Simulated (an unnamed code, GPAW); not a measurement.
# Cutoff, mesh and smearing for 2H-TiI2 monolayer, part 3 of 3

Aim: the settings at which the work function of 2H-TiI2 monolayer stops moving. Where a layer proves gapped, the work function hangs on where the smearing puts the Fermi level, and the band edges take its place.

GPAW 26.7.0 and the unnamed code; unnamed-code plane waves; layer without images along its normal, relaxation of atoms and in-plane cell (the session's first sound run).

So far, upper work function (eV): step 3 (plane waves, PBE) 3.37; step 6 (cutoff 700 eV) 3.37; step 9 (k mesh 14×14) 3.38; step 10 (smearing 0.01 eV) 3.45.

## Step 12: Without the dipole layer

Level of this step: GPAW, PAW setups; slab in vacuum (GPAW).

The dipole layer is taken out and the cell repeats along the normal.

Input file run.py:

```python
import json
import numpy as np
from ase import Atoms
from gpaw import GPAW, PW

slab = Atoms(
    ['I', 'Ti', 'I'],
    positions=[
        [0.00000, 2.17083, 7.00000],
        [0.00000, -0.00000, 8.80837],
        [0.00000, 2.17083, 10.61675]],
    cell=[[3.75999, 0.0, 0.0], [-1.88, 3.25625, 0.0], [0.0, 0.0, 17.6167]],
    pbc=[True, True, True])

slab.calc = GPAW(mode=PW(400), xc='PBE', kpts={'size': (9, 9, 1), 'gamma': True},
                 occupations={'name': 'fermi-dirac', 'width': 0.05}, nbands='140%',
                 convergence={'density': 1e-05}, maxiter=200,
                 symmetry={'tolerance': 1e-3}, txt='slab.txt')
result = {}
energy = slab.get_potential_energy()
fermi = slab.calc.get_fermi_level()
v = slab.calc.get_electrostatic_potential().mean((0, 1)) - fermi
n = slab.calc.get_pseudo_density().mean((0, 1))
L = slab.cell[2, 2]
z = np.arange(len(v)) * L / len(v)
low, high = slab.positions[:, 2].min(), slab.positions[:, 2].max()
below, above = np.interp([low - 4.8, high + 4.8], z, v)
slopes = [np.interp(x, z, np.gradient(v, z)) for x in (low - 4.8, high + 4.8)]
eps = np.array([[slab.calc.get_eigenvalues(k, s) for k in range(len(slab.calc.get_ibz_k_points()))]
                for s in range(slab.calc.get_number_of_spins())]) - fermi
top, bottom = eps[eps < 0].max(), eps[eps > 0].min()
dipole = slab.get_dipole_moment()[2]
print(f'energy {energy:.4f} eV, Fermi level {fermi:.4f} eV, dipole {dipole:.5f} e A')
print(f'potential 4.8 A off the faces, from the Fermi level: lower {below:.4f} eV, upper {above:.4f} eV')
print(f'slope of the potential there: lower {slopes[0]:.5f}, upper {slopes[1]:.5f} eV/A')
print(f'nearest levels on the mesh: {top:.4f} and {bottom:.4f} eV')
print('magnetic moment', round(slab.get_magnetic_moment(), 3))
result.update(energy=energy, fermi=fermi, dipole=dipole, below=below, above=above, slopes=slopes, edges=[top, bottom],
              z=z.tolist(), v=v.tolist(), n=n.tolist(), positions=slab.positions.tolist(),
              forces=slab.get_forces(apply_constraint=False).tolist(), moments=slab.get_magnetic_moments().tolist())
json.dump(result, open('result.json', 'w'))
```

Run with:

```sh
$ OMP_NUM_THREADS=1 OPENBLAS_NUM_THREADS=1 python run.py
```

Log:

```text
energy -11.5791 eV, Fermi level 0.9019 eV, dipole 0.00076 e A
potential 4.8 A off the faces, from the Fermi level: lower 3.3735 eV, upper 3.3713 eV
slope of the potential there: lower 0.00020, upper 0.00083 eV/A
nearest levels on the mesh: -0.2947 and 0.3868 eV
magnetic moment 0.0
```

The run finished with changed settings (dipole = false and pbc_z = true); it serves as a test.

Side by side:

| quantity | this run | sound run | difference |
| --- | --- | --- | --- |
| upper work function (eV) | 3.3713 | 3.3678 | 0.00342 |
| lower work function (eV) | 3.3735 | 3.3769 | -0.00342 |
| upper ionisation energy (eV) | 3.6659 | 3.6625 | 0.00342 |

## Step 13: Side by side

Results are gathered.

This step: comparison of work functions, dipole (GPAW 26.7.0).

Ladder, by row:

| step | code | work function, upper (eV) | work function, lower (eV) | dipole (e Å) |
| --- | --- | --- | --- | --- |
| pw | GPAW | 3.368 | 3.377 | 7.61e-4 |
| ecut200 | GPAW | 3.351 | 3.36 | 7.63e-4 |
| ecut300 | GPAW | 3.362 | 3.371 | 7.61e-4 |
| ecut700 | GPAW | 3.369 | 3.378 | 7.61e-4 |
| k3 | GPAW | 3.308 | 3.317 | 7.60e-4 |
| k5 | GPAW | 3.428 | 3.437 | 7.61e-4 |
| k14 | GPAW | 3.38 | 3.39 | 7.61e-4 |
| smear | GPAW | 3.454 | 3.463 | 7.61e-4 |
| nodip | GPAW | 3.371 | 3.374 | 7.61e-4 |

## Step 14: A changed run

One more run, with changed settings.

This step: GPAW, PAW setups; slab in vacuum (GPAW 26.7.0).

run.py, as its differences from that of step 12:

```diff
@@ -12,7 +12,8 @@
     cell=[[3.75999, 0.0, 0.0], [-1.88, 3.25625, 0.0], [0.0, 0.0, 17.6167]],
-    pbc=[True, True, True])
+    pbc=[True, True, False])
 
-slab.calc = GPAW(mode=PW(400), xc='PBE', kpts={'size': (9, 9, 1), 'gamma': True},
+slab.calc = GPAW(mode=PW(400), xc='pbe96', kpts={'size': (9, 9, 1), 'gamma': True},
                  occupations={'name': 'fermi-dirac', 'width': 0.05}, nbands='140%',
-                 convergence={'density': 1e-05}, maxiter=200,
+                 convergence={'density': 1e-05}, maxiter=75,
+                 poissonsolver={'dipolelayer': 'xy'},
                  symmetry={'tolerance': 1e-3}, txt='slab.txt')
```

Log:

```text
NameError: Unknown functional: pbe96.
```

The input was rejected at the start.

The program's message: “NameError: Unknown functional: pbe96.”

The change that led to it: xc = "pbe96".

## Step 15: Outcome

```yaml
work_function_upper_and_lower_face_fermi_level_placed_in_the_gap_by_the_smearing: 3.368 and 3.377 eV
ionisation_energy_from_the_upper_face_highest_filled_level_on_the_mesh: 3.66 eV
electron_affinity_from_the_upper_face_lowest_empty_kohn_sham_level_on_the_mesh: 2.98 eV
dipole_along_the_normal: 7.6e-4 e Å
```

**Reading.** With plane waves and PBE the ionisation energy from the upper face is 3.66 eV and the Kohn-Sham electron affinity 2.98 eV. The levels nearest the Fermi level on the mesh lie 0.682 eV apart, so the slab is gapped there: the smearing puts the Fermi level inside the gap, and from either face the ionisation energy is the work function plus 0.29 eV. Both are Kohn-Sham levels on the mesh, and semilocal gaps are too small, so the affinity tends to come out too large and the ionisation energy too small. Work functions of a gapped slab move with the place of the Fermi level in the gap; over the runs without a planted fault the highest filled level on the mesh lies 3.63 (k3) to 3.89 eV (k5) under the upper vacuum level. With elements this heavy, spin-orbit coupling can move band edges by tenths of an eV. The small printed dipole stands for a step of -11 meV from the lower to the upper face, and the probes find -9.1 meV; values this small are near the numerical noise of both. The layer's cell and atoms come from the relaxation; spin-orbit coupling and temperature are left out.

[Logs are printed without paths, hosts, clocks, repeated set-up lines and the standing remarks that a program may print on its own settings, such as how far it seeks lower states.]

[Hosts, paths, dates, database ids (printed as entryN), source tags and the programs' standing remarks are cut or masked in the printed files.]
